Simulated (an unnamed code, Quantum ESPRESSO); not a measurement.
# Mo2CO2 MXene, 1 layer in a field-effect set-up, part 7 of 8

Aim: where the induced charge goes and how the bands change when Mo2CO2 MXene, 1 layer is doped by a gate.

Quantum ESPRESSO 7.5; plane-wave DFT, PBE, GBRV ultrasoft pseudopotentials; geometry by the unnamed code with PAW datasets.

So far. Step 14 (Bands along a path: charge -0.0475 e against a gate): By band count these two levels touch or overlap: there is no gap, and they are no band edges. Step 19 (Band structure: charge -0.0951 e against a gate): By band count these two levels touch or overlap: there is no gap, and they are no band edges.

**21. Projections on atomic orbitals**

Level of this step: projected DOS under the gate (Quantum ESPRESSO).

projwfc.x splits the states by atom and orbital; the spilling says how much the atomic basis misses.

The input, pdos.in:

```
&projwfc
  prefix = 'g3'
  outdir = './out'
  filpdos = 'pdos'
  Emin = -2.917
  Emax = 3.083
  DeltaE = 0.04
  ngauss = 0
  degauss = 0.005
/
```

Run with:

```sh
> OMP_NUM_THREADS=1 mpirun -n 4 projwfc.x -in pdos.in > pdos.out
```

The program printed:

```text
[banner, memory and clock lines left out]
Program PROJWFC v.7.5 starts

          URL

     ./out/g3.save/

     IMPORTANT: XC functional enforced from input :
     Exchange-correlation= PBE
                           (   1   4   3   4   0   0   0)
     Any further DFT definition will be discarded
     Please, verify this is what you really want

     Adding charged plate to compensate the charge of the system - add_gatefield
     see PRB 89, 245406 (2014), works only for 2D systems perpendicular to z
                                i.e. 3rd lattice vector is (0,0,c)

        prefactor of the potential in [Ha a.u.]:    -0.020210
               position of the gate within cell:     0.21871
         ion-gate + gate-gate contribution to the total energy:   -17.712240
                         gate-gate contribution:     0.016053

        Adding potential to prevent charge spilling into region of the gate
        Potential is linearly increased and decreased within the first/last eopreg of block_size
        block_size =  0.15083 in units of unit cell length
        block_height =  2.00000 in Ry

     negative rho (up, down):  5.780E-03 0.000E+00

     Adding external electric field

     Computed dipole along edir(3) :
        Dipole               -0.8370 Ry au,         -2.1273 Debye
        Dipole field         -0.0071 Ry au,

        Potential amp.        0.7043 Ry
        Total length         49.6126 bohr

     Gaussian broadening (read from input): ngauss,degauss=   0    0.005000

     Calling projwave ....
     one sub-group per band group will be used

     linear algebra parallelized on   4 procs

  Problem Sizes
  natomwfc =           38
  nx       =           19
  nbnd     =           28
  nkstot   =           19
  npwx     =         1637
  nkb      =           70

     Atomic states used for projection
     (read from pseudopotential files):

     state #   1: atom   1 (O  ), wfc  1 (l=0 m= 1)
     state #   2: atom   1 (O  ), wfc  2 (l=1 m= 1)
     state #   3: atom   1 (O  ), wfc  2 (l=1 m= 2)
     state #   4: atom   1 (O  ), wfc  2 (l=1 m= 3)
     state #   5: atom   2 (Mo ), wfc  1 (l=0 m= 1)
     state #   6: atom   2 (Mo ), wfc  2 (l=1 m= 1)
     state #   7: atom   2 (Mo ), wfc  2 (l=1 m= 2)
     state #   8: atom   2 (Mo ), wfc  2 (l=1 m= 3)
     state #   9: atom   2 (Mo ), wfc  3 (l=2 m= 1)
     state #  10: atom   2 (Mo ), wfc  3 (l=2 m= 2)
     state #  11: atom   2 (Mo ), wfc  3 (l=2 m= 3)
     state #  12: atom   2 (Mo ), wfc  3 (l=2 m= 4)
     state #  13: atom   2 (Mo ), wfc  3 (l=2 m= 5)
     state #  14: atom   2 (Mo ), wfc  4 (l=0 m= 1)
     state #  15: atom   2 (Mo ), wfc  5 (l=1 m= 1)
     state #  16: atom   2 (Mo ), wfc  5 (l=1 m= 2)
     state #  17: atom   2 (Mo ), wfc  5 (l=1 m= 3)
     state #  18: atom   3 (C  ), wfc  1 (l=0 m= 1)
     state #  19: atom   3 (C  ), wfc  2 (l=1 m= 1)
     state #  20: atom   3 (C  ), wfc  2 (l=1 m= 2)
     state #  21: atom   3 (C  ), wfc  2 (l=1 m= 3)
     state #  22: atom   4 (Mo ), wfc  1 (l=0 m= 1)
     state #  23: atom   4 (Mo ), wfc  2 (l=1 m= 1)
     state #  24: atom   4 (Mo ), wfc  2 (l=1 m= 2)
     state #  25: atom   4 (Mo ), wfc  2 (l=1 m= 3)
     state #  26: atom   4 (Mo ), wfc  3 (l=2 m= 1)
     state #  27: atom   4 (Mo ), wfc  3 (l=2 m= 2)
     state #  28: atom   4 (Mo ), wfc  3 (l=2 m= 3)
     state #  29: atom   4 (Mo ), wfc  3 (l=2 m= 4)
     state #  30: atom   4 (Mo ), wfc  3 (l=2 m= 5)
     state #  31: atom   4 (Mo ), wfc  4 (l=0 m= 1)
     state #  32: atom   4 (Mo ), wfc  5 (l=1 m= 1)
     state #  33: atom   4 (Mo ), wfc  5 (l=1 m= 2)
     state #  34: atom   4 (Mo ), wfc  5 (l=1 m= 3)
     state #  35: atom   5 (O  ), wfc  1 (l=0 m= 1)
     state #  36: atom   5 (O  ), wfc  2 (l=1 m= 1)
     state #  37: atom   5 (O  ), wfc  2 (l=1 m= 2)
     state #  38: atom   5 (O  ), wfc  2 (l=1 m= 3)

[... projections of each state ...]
Lowdin Charges:

     Atom #   1: total charge =   6.4327, s =  1.6635,
     Atom #   1: total charge =   6.4327, p =  4.7692, pz=  1.6503, px=  1.5595, py=  1.5595,
     Atom #   1: total charge =   6.4327, d =  0.0000, dz2=  0.0000, dxz=  0.0000, dyz=  0.0000, dx2-y2=  0.0000, dxy=  0.0000,
     Atom #   2: total charge =  13.4796, s =  2.1938,
     Atom #   2: total charge =  13.4796, p =  6.7668, pz=  2.2524, px=  2.2572, py=  2.2572,
     Atom #   2: total charge =  13.4796, d =  4.5190, dz2=  0.9490, dxz=  0.8550, dyz=  0.8550, dx2-y2=  0.9300, dxy=  0.9300,
     Atom #   3: total charge =   4.2463, s =  1.0466,
     Atom #   3: total charge =   4.2463, p =  3.1997, pz=  1.0585, px=  1.0706, py=  1.0706,
     Atom #   3: total charge =   4.2463, d =  0.0000, dz2=  0.0000, dxz=  0.0000, dyz=  0.0000, dx2-y2=  0.0000, dxy=  0.0000,
     Atom #   4: total charge =  13.4337, s =  2.1930,
     Atom #   4: total charge =  13.4337, p =  6.7492, pz=  2.2378, px=  2.2557, py=  2.2557,
     Atom #   4: total charge =  13.4337, d =  4.4914, dz2=  0.9303, dxz=  0.8548, dyz=  0.8548, dx2-y2=  0.9258, dxy=  0.9258,
     Atom #   5: total charge =   6.3783, s =  1.6708,
     Atom #   5: total charge =   6.3783, p =  4.7075, pz=  1.6189, px=  1.5443, py=  1.5443,
     Atom #   5: total charge =   6.3783, d =  0.0000, dz2=  0.0000, dxz=  0.0000, dyz=  0.0000, dx2-y2=  0.0000, dxy=  0.0000,
     Spilling Parameter:   0.0028
```

This step gave:

- spilling of the projection: 0.0028

The density of states has structure finer than the step of the table below, so its rows give means over 0.1 eV, whole bins alone (the curve runs from -3.00 to 1.44 eV). Peaks (eV: height): -2.04: 3.53, -1.56: 4.04, -0.60: 4.3, -0.24: 3.25, 0.36: 5.68, 0.56: 5.27, 1.36: 9.38.

Gaussian width 0.005 Ry; cut where the computed bands begin to run out. Table of density of states by energy, zero at the Fermi level; means over each step:

energy (eV), density of states (states/eV a cell) and a bar:
```
     -2.9       2.01 ######
     -2.8       0.37 
     -2.7       1.04 ###
     -2.6       0.76 ##
     -2.5       0.88 ##
     -2.4       1.62 #####
     -2.3       1.82 #####
     -2.2       0.69 #
     -2.1       1.55 ####
     -2.0       3.20 ##########
     -1.9       2.91 #########
     -1.8       1.97 ######
     -1.7       0.97 ##
     -1.6       3.05 ##########
     -1.5       2.05 ######
     -1.4       0.43 #
     -1.3       0.78 ##
     -1.2       0.80 ##
     -1.1       1.91 ######
     -1.0       1.92 ######
     -0.9       0.83 ##
     -0.8       0.26 
     -0.7       1.85 ######
     -0.6       3.64 ############
     -0.5       1.66 #####
     -0.4       1.41 ####
     -0.3       2.56 ########
     -0.2       2.52 ########
     -0.1       1.09 ###
      0.0       2.25 #######
      0.1       2.41 #######
      0.2       1.84 #####
      0.3       4.80 ################
      0.4       4.54 ###############
      0.5       3.87 #############
      0.6       4.66 ###############
      0.7       2.86 #########
      0.8       0.83 ##
      0.9       0.89 ##
      1.0       2.74 #########
      1.1       1.77 #####
      1.2       4.77 ################
      1.3       8.90 ##############################
```

Projected DOS an atom over height of the atomic layer and energy from the Fermi level. Columns are the atomic layers from the bottom up.

Ten even steps from '0' (0.05 states/eV) to '9' (3.61 states/eV), each cell a mean:
```
19090
04040
01010
02020
05050
05050
02020
01010
02020
01010
02020
00000
01010
00000
01010
01010
12021
00001
00001
00000
00000
20102
```
Columns: height of the atomic layer (Å) from 11.0 to 15.5; rows upwards: energy from the Fermi level (eV) from -3.00 to 1.44.

The atomic orbitals miss 0.3 % of the occupied states; for empty states the projections can miss much more.

On so few k points the sharp peaks and dips of the DOS are largely sampling.

[end of part 7 of 8]

[Logs are printed without paths, hosts, clocks, repeated set-up lines and the standing remarks that a program may print on its own settings, such as how far it seeks lower states.]

[Hosts, paths, dates, database ids (printed as entryN), source tags and the programs' standing remarks are cut or masked in the printed files.]

[Maps of the electrostatic potential energy from the unnamed code leave out the sawtooth potential of an applied field or a dipole correction, so their vacuum need not be flat; planar profiles and work functions include it.]
